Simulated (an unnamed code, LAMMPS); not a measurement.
# How settings change the result for amorphous carbon (146 atoms), part 2 of 3

Aim: see how far forces, energy and pressure of amorphous carbon (146 atoms) move when the settings change, and what each change costs. A setting counts as converged where the r.m.s. difference of forces stays under 1 % of the r.m.s. force.

unnamed code; Kohn-Sham DFT, PBE, PAW (set soft_2), plane waves.

The cell: 146 C. The quench rate of 100 K/ps far exceeds what a furnace or splat quench reaches. The starting topology of bonds comes from the classical model.

So far. Step 4 (Functional r2SCAN (500 eV)): Forces differ from the reference by 114 meV/Å r.m.s., 7.5 % of their size; the pressure by -3.3 GPa. It took 6.1 min and 11 cycles; the reference's time can't be set against it, since the two runs asked for unlike analyses. Step 5 (RPW86 exchange with PBE correlation+rVV10): Forces differ from the reference by 67 meV/Å r.m.s., 4.5 % of their size; the pressure by +4.4 GPa.

## Step 6: Accuracy low

The program's preset is set to low. The cutoff stays at 420 eV, so this doesn't test the plane-wave basis.

This step: Kohn-Sham DFT, PBE, PAW (set soft_2), plane waves (unnamed code).

Input file input.yaml:

```yaml
crystal:
  lattice:
    - [9.6713, 0.0, 0.0]
    - [0.0, 9.6713, 0.0]
    - [0.0, 0.0, 9.6713]
  atoms:
    [... the 146 atom lines of step 3 ...]
kpoints:
  mp_grid: { grid: [2, 2, 2] }
hamiltonian:
  xc: pbe
scf:
  occupations: { method: fermi_dirac, width: 0.05 }
output:
  forces: true
  stress: true
  populations: true
  dos:
    method: { smearing: { sigma: 0.08 } }
    de: 0.1
    projected: { site_lists: { C: [C] } }
  eigenvalues: true
accuracy: low
```

On the command line:

```
> dft run input.yaml --threads 4 --pin off --max-ram 8192MiB --backend cpu --events-out ev --progress --plain --runs-dir out
```

Numbers of over 12 decimals in the logs are rounded to 6 here.

The log of the run:

```text
[...]
Crystal: 146 atoms, lattice volume = 904.596 Å³
Basis set: ecut = 420 eV, 17773 PW (Γ), exchange–correlation on 144×144×144 points (8 copies of the dense FFT grid, shifted against one another)
Bands: 438, of which v1, the nominal top of the filled ones, is band 292 counted from 1 (291 counted from 0)
Symmetry: 1 space group operations
[...]
k-points: 8
[...]
SCF iter   1: F=—  HF=-36487.296388 eV  |F-HF|=—  |Δ(HF+E_count)|=         —  Δρ=1.79e-2  dr2=7.00e0  ethr=1.77e-3  ⟨swp⟩=6.0  Hψ=14295  notcnv=0  defer=800
[...]
SCF iter  10: F=-36486.435138 eV  HF=-36486.435138 eV  |F-HF|=5.94e-9  |Δ(HF+E_count)|=  3.64e-11  Δρ=5.88e-7  dr2=1.01e-8  ethr=1.71e-11  ⟨swp⟩=13.6  Hψ=17742  notcnv=0
SCF 1 converged in 10 iterations: F = -36486.435138 eV  dr2 = 1.01e-8
[...]
SCF converged after 10 iterations
Free energy (F): -36486.435138 eV
[...]
Internal energy: -36486.242907 eV  (E = F + TS)
E sigma→0 (E₀):  -36486.339022 eV
Entropy (-TS):   -0.192230 eV (-1.317 meV/atom)
Fermi energy:    12.476298 eV
[...]
--- Forces (eV/Å), atoms counted from 1 ---
  atom   1  C      1.34702598     0.29716727     0.02126366
  atom   2  C      0.09155741     1.46660565    -0.00011025
  atom   3  C     -2.81107265    -0.96829995     2.29467802
  atom   4  C     -0.36232260    -0.54535030    -0.88861237
  atom   5  C      0.29326835     0.82834950     4.41978500
  atom   6  C     -1.53583693     0.04977880    -2.88306931
  atom   7  C      2.44670112     2.76166355     1.38895028
  atom   8  C     -0.49441537    -1.80607252    -1.45331495
  atom   9  C      1.01120897    -3.97543088     0.55344220
  atom  10  C     -1.86942054    -0.33975988     0.53827180
  atom  11  C      3.69947224     0.28786855    -1.24774470
  atom  12  C     -1.49985159     1.02551782    -1.89518726
  atom  13  C      1.19408966     2.55115264    -1.16613882
  atom  14  C     -0.96928151    -0.68576527    -0.67260745
[...]
atom 145  C      0.18677128    -0.59542664    -1.80142866
  atom 146  C     -2.29104608    -0.32513342     0.68789322
  max |Σ_I F_I| component: 3.31e-5 eV/Å
--- Stress (GPa, compression-positive) ---
       26.294362       7.834395      -1.278954
        7.834394      23.253310     -12.271304
       -1.278954     -12.271304       9.316870
  P = ⅓ Tr σ = 19.6215 GPa (196.215 kbar)
--- Band table (eV; the first three rows and the last of 8) ---
[...]
--- Löwdin populations: 146 sites ---
  site symbol       q [e]
     0      C      3.9815
     1      C      3.9734
     2      C      3.9506
[...]
145      C      3.9599
  spilling = 0.005968 (of n_electrons = 584.000000)
```

Elapsed: 3.4 min, on 4 threads of Arm Neoverse V2, shared host; peak memory 5.5 GiB.

Forces differ from the reference by 0 meV/Å r.m.s., 0 % of their size. The change had no effect here: energy, forces and cycles are those of the reference.

## Step 7: Cutoff 350 eV

The basis is cut, and this run measures the price in accuracy. It goes from 420 to 350 eV.

Edit input.yaml of step 6 so:

```diff
@@ -18,3 +18,3 @@
   dos:
-    method: { smearing: { sigma: 0.08 } }
+    method: { smearing: { sigma: 0.15 } }
     de: 0.1
@@ -22,2 +22,3 @@
   eigenvalues: true
-accuracy: low
+basis:
+  ecutwfc: "350 eV"
```

The log of the run:

```text
Warning: basis.ecutwfc = 350 eV is below the records' recommended 420 eV, and the density's cutoff is lower with it unless basis.ecutrho_ratio is high enough to keep the records' density cutoff: compare with a run at a higher cutoff
[...]
Crystal: 146 atoms, lattice volume = 904.596 Å³
Basis set: ecut = 350 eV, 13397 PW (Γ), exchange–correlation on 120×120×120 points (8 copies of the dense FFT grid, shifted against one another)
Bands: 438, of which v1, the nominal top of the filled ones, is band 292 counted from 1 (291 counted from 0)
Symmetry: 1 space group operations
[...]
k-points: 8
[...]
SCF iter   1: F=—  HF=-36483.468415 eV  |F-HF|=—  |Δ(HF+E_count)|=         —  Δρ=1.84e-2  dr2=7.02e0  ethr=1.77e-3  ⟨swp⟩=6.0  Hψ=14293  notcnv=0  defer=804
[...]
SCF iter   9: F=—  HF=-36482.645793 eV  |F-HF|=—  |Δ(HF+E_count)|=   6.05e-8  Δρ=1.98e-6  dr2=1.32e-7  ethr=3.13e-10  ⟨swp⟩=3.0  Hψ=4731  notcnv=0  defer=972
SCF iter  10: F=-36482.645793 eV  HF=-36482.645793 eV  |F-HF|=6.53e-9  |Δ(HF+E_count)|=  4.80e-10  Δρ=6.06e-7  dr2=1.09e-8  ethr=1.71e-11  ⟨swp⟩=13.5  Hψ=17427  notcnv=0
SCF 1 converged in 10 iterations: F = -36482.645793 eV  dr2 = 1.09e-8
[...]
SCF converged after 10 iterations
Free energy (F): -36482.645793 eV
[...]
Internal energy: -36482.453758 eV  (E = F + TS)
E sigma→0 (E₀):  -36482.549775 eV
Entropy (-TS):   -0.192036 eV (-1.315 meV/atom)
Fermi energy:    12.482323 eV
[...]
Σ components = -36482.645793   (vs F -36482.645793, Δ=0.00e0)
--- Forces (eV/Å), atoms counted from 1 ---
  atom   1  C      1.35440473     0.30856301     0.03248193
  atom   2  C      0.07921472     1.47443878    -0.00978668
  atom   3  C     -2.82453386    -0.96466471     2.29705317
  atom   4  C     -0.34207520    -0.55506108    -0.88496569
[...]
atom 146  C     -2.32074195    -0.30668243     0.70016984
  max |Σ_I F_I| component: 3.25e-5 eV/Å
--- Stress (GPa, compression-positive) ---
       26.075123       7.853153      -1.289769
        7.853152      23.015719     -12.275959
       -1.289769     -12.275959       9.039963
  P = ⅓ Tr σ = 19.3769 GPa (193.769 kbar)
--- Band table (eV; the first three rows and the last of 8) ---
[...]
--- Löwdin populations: 146 sites ---
  site symbol       q [e]
     0      C      3.9815
     1      C      3.9733
     2      C      3.9505
[...]
145      C      3.9597
  spilling = 0.005980 (of n_electrons = 584.000000)
```

Wall time 2.7 min (4 threads); peak memory 6.2 GiB; 11 min of CPU time.

The program notes that the cutoff lies under the one recommended for these potentials.

Forces differ from the reference by 14 meV/Å r.m.s., 0.93 % of their size, within a tolerance of 1 %; the energy by +26 meV/atom and the pressure by -0.24 GPa.

## Step 8: Cutoff 200 eV

The basis is cut, and this run measures the price in accuracy. It goes from 420 to 200 eV.

input.yaml, the sections that differ from step 7:

```yaml
output:
  forces: true
  stress: true
  populations: intrinsic
  dos:
    method: { smearing: { sigma: 0.1 } }
    de: 0.1
    projected: { site_lists: { C: [C] } }
  eigenvalues: true
basis:
  ecutwfc: "200 eV"
# crystal, kpoints, hamiltonian, scf: as in step 7
```

The log of the run:

```text
[...]
Crystal: 146 atoms, lattice volume = 904.596 Å³
Basis set: ecut = 200 eV, 5743 PW (Γ), exchange–correlation on 90×90×90 points (8 copies of the dense FFT grid, shifted against one another)
Bands: 438, of which v1, the nominal top of the filled ones, is band 292 counted from 1 (291 counted from 0)
Symmetry: 1 space group operations
[...]
k-points: 8
[...]
SCF iter   1: F=—  HF=-36250.739155 eV  |F-HF|=—  |Δ(HF+E_count)|=         —  Δρ=7.04e-2  dr2=2.10e1  ethr=1.77e-3  ⟨swp⟩=6.0  Hψ=14300  notcnv=0  defer=787
[...]
SCF iter  10: F=-36246.208132 eV  HF=-36246.208132 eV  |F-HF|=4.36e-8  |Δ(HF+E_count)|=   2.46e-8  Δρ=2.15e-6  dr2=6.23e-8  ethr=1.71e-11  ⟨swp⟩=13.0  Hψ=17455  notcnv=0
SCF 1 converged in 10 iterations: F = -36246.208132 eV  dr2 = 6.23e-8
[...]
SCF converged after 10 iterations
Free energy (F): -36246.208132 eV
[...]
Internal energy: -36246.016708 eV  (E = F + TS)
E sigma→0 (E₀):  -36246.112420 eV
Entropy (-TS):   -0.191424 eV (-1.311 meV/atom)
Fermi energy:    12.868721 eV
[...]
--- Forces (eV/Å), atoms counted from 1 ---
  atom   1  C      1.34202913     0.81670795    -0.45676792
  atom   2  C      0.41807176     1.31861252    -0.09139030
  atom   3  C     -2.32298215    -0.99972614     2.87492982
  atom   4  C     -0.15624089    -0.43599864    -0.59816254
  atom   5  C      0.56908671     0.40125939     3.26922846
  atom   6  C     -2.32555155    -0.06189884    -3.36816465
  atom   7  C      1.99818887     2.81333027     1.54446050
  atom   8  C     -0.65637567    -1.60616150    -1.86155949
  atom   9  C      1.00799467    -4.04517963     0.66622996
  atom  10  C     -2.57121822    -0.16454507     0.36641548
  atom  11  C      3.04398147     0.79709210    -0.96572001
  atom  12  C     -0.85756780     0.64479854    -1.49627340
  atom  13  C      0.92578293     2.29252456    -0.96019012
  atom  14  C     -0.54269277    -0.94186545    -0.51482646
[...]
atom 145  C      0.07909582    -0.16051766    -2.21177118
  atom 146  C     -2.18866412    -0.70701225     0.71046594
  max |Σ_I F_I| component: 8.42e-5 eV/Å
--- Stress (GPa, compression-positive) ---
       54.235575       5.634073      -0.957473
        5.634072      49.904244      -8.668468
       -0.957473      -8.668468      41.805623
  P = ⅓ Tr σ = 48.6485 GPa (486.485 kbar)
--- Band table (eV; the first three rows and the last of 8) ---
[...]
--- intrinsic populations: 146 sites ---
  site symbol       q [e]
     0      C      4.0064
     1      C      3.9920
     2      C      3.9664
[...]
145      C      3.9767
  spilling = 0.000000 (of n_electrons = 584.000000)
```

Wall time 82 s (4 threads); peak memory 3.5 GiB.

Forces differ from the reference by 317 meV/Å r.m.s., 21 % of their size, far over a tolerance of 1 %; the energy by +1645 meV/atom and the pressure by +29 GPa. The setting is coarser than the default on purpose.

## Step 9: Γ point alone

Dropping to Γ tests how far the cell itself samples the zone.

input.yaml, the sections that differ from step 8:

```yaml
kpoints:
  mp_grid: { grid: [1, 1, 1] }
output:
  forces: true
  stress: true
  populations: intrinsic
  dos:
    method: { smearing: { sigma: 0.15 } }
    de: 0.1
    projected: { site_lists: { C: [C] } }
  eigenvalues: true
# crystal, hamiltonian, scf: as in step 8
# basis: removed
```

The log of the run:

```text
[...]
Crystal: 146 atoms, lattice volume = 904.596 Å³
Basis set: ecut = 420 eV, 17773 PW (Γ), exchange–correlation on 144×144×144 points (8 copies of the dense FFT grid, shifted against one another)
Bands: 438, of which v1, the nominal top of the filled ones, is band 292 counted from 1 (291 counted from 0)
Symmetry: 1 space group operations
[...]
k-points: 1
[...]
SCF iter   1: F=—  HF=-36486.945973 eV  |F-HF|=—  |Δ(HF+E_count)|=         —  Δρ=1.80e-2  dr2=6.83e0  ethr=1.77e-3  ⟨swp⟩=6.0  Hψ=1791  notcnv=0  defer=98
[...]
SCF iter   8: F=-36486.075522 eV  HF=-36486.075522 eV  |F-HF|=1.41e-8  |Δ(HF+E_count)|=   9.60e-8  Δρ=1.59e-6  dr2=3.76e-8  ethr=1.71e-11  ⟨swp⟩=15.0  Hψ=2292  notcnv=0
SCF 1 converged in 8 iterations: F = -36486.075522 eV  dr2 = 3.76e-8
[...]
SCF converged after 8 iterations
Free energy (F): -36486.075522 eV
[...]
Internal energy: -36485.900171 eV  (E = F + TS)
E sigma→0 (E₀):  -36485.987846 eV
Entropy (-TS):   -0.175351 eV (-1.201 meV/atom)
Fermi energy:    12.453112 eV
[...]
--- Forces (eV/Å), atoms counted from 1 ---
  atom   1  C      1.57116395     0.38009469     0.17079926
  atom   2  C     -0.08523173     1.62473080    -0.24410327
  atom   3  C     -2.94618595    -0.96033379     2.45308254
  atom   4  C     -0.30396512    -0.59709218    -0.83745109
  atom   5  C      0.36878679     0.70419390     4.39703665
  atom   6  C     -1.92704020     0.15630882    -2.71579625
  atom   7  C      2.45961459     2.95657585     1.24542868
  atom   8  C     -0.54178868    -1.91212489    -1.58528704
  atom   9  C      0.72225759    -4.06247900     0.54646870
  atom  10  C     -1.88448893    -0.25746603     0.48353336
  atom  11  C      3.73668185     0.27355817    -1.26850697
  atom  12  C     -1.53240683     0.77516197    -1.91798423
  atom  13  C      1.27250452     2.53217072    -1.25564528
  atom  14  C     -0.93387690    -0.82514593    -0.77377162
[...]
atom 145  C      0.17380013    -0.53119796    -1.72401744
  atom 146  C     -2.43998342    -0.40833430     0.91279295
  max |Σ_I F_I| component: 5.54e-5 eV/Å
--- Stress (GPa, compression-positive) ---
       26.593613       7.971509      -1.822323
        7.971508      23.672287     -12.405838
       -1.822323     -12.405838       8.721405
  P = ⅓ Tr σ = 19.6624 GPa (196.624 kbar)
--- Band table (eV) ---
[...]
--- intrinsic populations: 146 sites ---
  site symbol       q [e]
     0      C      4.0053
     1      C      3.9964
     2      C      3.9728
[...]
145      C      3.9805
  spilling = -0.000000 (of n_electrons = 584.000000)
```

Elapsed: 18 s, on 4 threads; peak memory 1.4 GiB.

Forces differ from the reference by 148 meV/Å r.m.s., 9.8 % of their size, far over a tolerance of 1 %; the energy by +2.5 meV/atom and the pressure by +0.041 GPa. The setting is coarser than the default on purpose.

## Step 10: All settings compared

Differences are against the plane-wave reference (Kohn-Sham DFT, PBE, PAW (set soft_2), plane waves), whose r.m.s. force component is 1.51 eV/Å. Energies are set beside the reference only for runs with its functional, potentials and electron count. The program adds a Pulay correction for the finite basis to its stress, so pressure follows the cutoff otherwise than in a code without one. Times are for 4 threads of Arm Neoverse V2, shared host. The reference's time includes ELF and grids, which some other runs skip.

| run | Δ force, r.m.s. (meV/Å) | share of r.m.s. force (%) | Δ energy (meV/atom) | Δ pressure (GPa) | cycles | time | host memory (GiB) |
| --- | --- | --- | --- | --- | --- | --- | --- |
| reference | - | - | - | - | 10 | 3.6 min | 5.5 |
| functional r2SCAN (500 eV) | 114 | 7.54 | - | -3.34 | 11 | 6.1 min | 5.9 |
| rPW86 exchange with PBE correlation+rVV10 | 67.5 | 4.47 | - | 4.41 | 10 | 3.5 min | 5.8 |
| accuracy low | 0 | 0 | 0 | 0 | 10 | 3.4 min | 5.5 |
| cutoff 350 eV | 14.0 | 0.929 | 26.0 | -0.245 | 10 | 2.7 min | 6.2 |
| cutoff 200 eV | 317 | 21.0 | 1645 | 29.0 | 10 | 82 s | 3.5 |
| Γ point alone | 148 | 9.77 | 2.46 | 0.0409 | 8 | 18 s | 1.4 |

## Step 11: What the reference run shows

The comparisons rest on this run, so its electronic structure is set out here.

Neighbours are counted within 1.88 Å (C-C).

Length of the force by element and coordination:

| element | coordination | atoms | mean length of the force (eV/Å) | spread | least | most |
| --- | --- | --- | --- | --- | --- | --- |
| C | all | 146 | 2.40 | 1.04 | 0.411 | 5.83 |
| C | 3 | 98 | 2.47 | 1.09 | 0.411 | 5.83 |
| C | 4 | 48 | 2.26 | 0.923 | 0.474 | 4.25 |

The mean of these charges, 0.024 e, is only the charge that the projection spills.

Löwdin charges by element and coordination (they lack the spilled electrons, 0.024 e an atom on average):

| element | coordination | atoms | mean charge (e) | spread | least | most |
| --- | --- | --- | --- | --- | --- | --- |
| C | all | 146 | 0.0239 | 0.0318 | -0.0877 | 0.0945 |
| C | 3 | 98 | 0.017 | 0.0362 | -0.0877 | 0.0945 |
| C | 4 | 48 | 0.0379 | 0.0106 | 0.0092 | 0.0692 |

Density of states as counts of states in windows of 1 eV (from the Fermi level), total and the larger projections:

| from (eV) | to (eV) | total | C p | C s |
| --- | --- | --- | --- | --- |
| -14 | -13 | 22.8 | 13.6 | 9.0 |
| -13 | -12 | 25.5 | 16.8 | 8.5 |
| -12 | -11 | 27.2 | 19.7 | 7.3 |
| -11 | -10 | 31.1 | 24.6 | 6.3 |
| -10 | -9 | 35.5 | 30.1 | 5.3 |
| -9 | -8 | 39.8 | 35.1 | 4.5 |
| -8 | -7 | 45.5 | 41.4 | 4.0 |
| -7 | -6 | 46.4 | 43.2 | 3.1 |
| -6 | -5 | 44.4 | 41.8 | 2.4 |
| -5 | -4 | 33.1 | 31.4 | 1.7 |
| -4 | -3 | 25.3 | 23.7 | 1.5 |
| -3 | -2 | 20.1 | 18.7 | 1.2 |
| -2 | -1 | 20.7 | 19.1 | 1.4 |
| -1 | 0 | 25.9 | 23.6 | 1.9 |
| 0 | 1 | 26.5 | 23.9 | 2.0 |
| 1 | 2 | 22.8 | 20.5 | 1.7 |
| 2 | 3 | 24.3 | 21.5 | 2.0 |
| 3 | 4 | 16.9 | 14.6 | 1.6 |
| 4 | 5 | 13.5 | 9.9 | 2.6 |

The curve was stored every 0.10 eV, coarse against its broadening of 0.08 eV, so these counts are rough.

Between -22 and -14 eV lie 141 more states.

The levels nearest the highest filled one (over half full), pooled over k-points and spins:

| level less the highest filled one (eV) | occupation |
| --- | --- |
| -0.0505 | 1.53 |
| -0.0404 | 1.46 |
| -0.0327 | 1.39 |
| -0.0273 | 1.35 |
| -0.0059 | 1.15 |
| 0 | 1.09 |
| 0.0223 | 0.867 |
| 0.041 | 0.689 |
| 0.049 | 0.619 |
| 0.0525 | 0.59 |
| 0.0704 | 0.452 |
| 0.0763 | 0.412 |

ELF in the bc plane at fractional x = 0.089, with atoms of C within 0.2 Å of it. It is the smooth field of the valence electrons, not physical close to the nuclei.

Ten even steps from '_' (0.03) to '@' (0.88), each cell a mean:
```
____....::==++==++==::..____::##**--++##--____________
________..++%%@@##--..______::##%%++++++::__..::--::..
__________++@@@@%%==..______::##@@@@##--....++####**==
..______..==**++++++::__..--******##**--..--##++--**++
....::--==##@@%%**==..::==##@@%%--++##++::--**++==**++
..::++%%##==##%%++....==**##@@@@++####++--..==%%@@%%++
....++%%**..==++::..--##%%##**++--==++**++::--**%%##==
::..::++**##@@##--==**%%@@%%==..__..++%%%%******==++**
--..__..==%%@@**##%%**++##**::____..++##====@@%%**####
::______::**==::##@@%%****++::______--++--==##**++++==
..__..--**@@%%++**##++++++==--..____::**%%%%**::......
..::==**##@@@@**--::....--****--..__..++####++..______
::--**######++::______..++##****++--::==**##++::____..
--::--++**++--..::....::**==..**%%**--==%%@@##==--====
++::__..----==****++++++%%##--**%%==..--##++==##%%####
##--____..--####==##@@++##@@##++--....++##--::%%@@##**
@@**::____--%%##--%%@@::::**++..__::==##@@%%****##**%%
##++++--__..**##**%%%%++##%%==__..++**++##%%==::::++%%
::..**++..__::====----##@@@@**----##%%******--::--++##
++==**==..__________..++++--++**++##@@%%##++**####@@@@
%%++==::____....____..++**++****====++==----****--**@@
++::..____::++++::____--**##**--......____..++++::==##
::______..++%%@@**..____::----..::--==::____--**####**
____....::**%%%%**--..____..::++##**##**::__..::==--::
```
Columns run along b (9.7 Å), rows up along c (9.7 Å). Atoms in or near the plane, at fractional coordinates: C at (0.81, 0.36), C at (0.76, 0.61), C at (0.53, 0.41), C at (0.03, 0.21), C at (0.44, 0.30), C at (0.26, 0.59), C at (0.90, 0.11), C at (0.89, 0.83), C at (0.65, 0.96), C at (0.20, 0.73).

[end of part 2 of 3]

[Logs are printed without paths, hosts, clocks, repeated set-up lines and the standing remarks that a program may print on its own settings, such as how far it seeks lower states.]

[Hosts, paths, dates, database ids (printed as entryN), source tags and the programs' standing remarks are cut or masked in the printed files.]
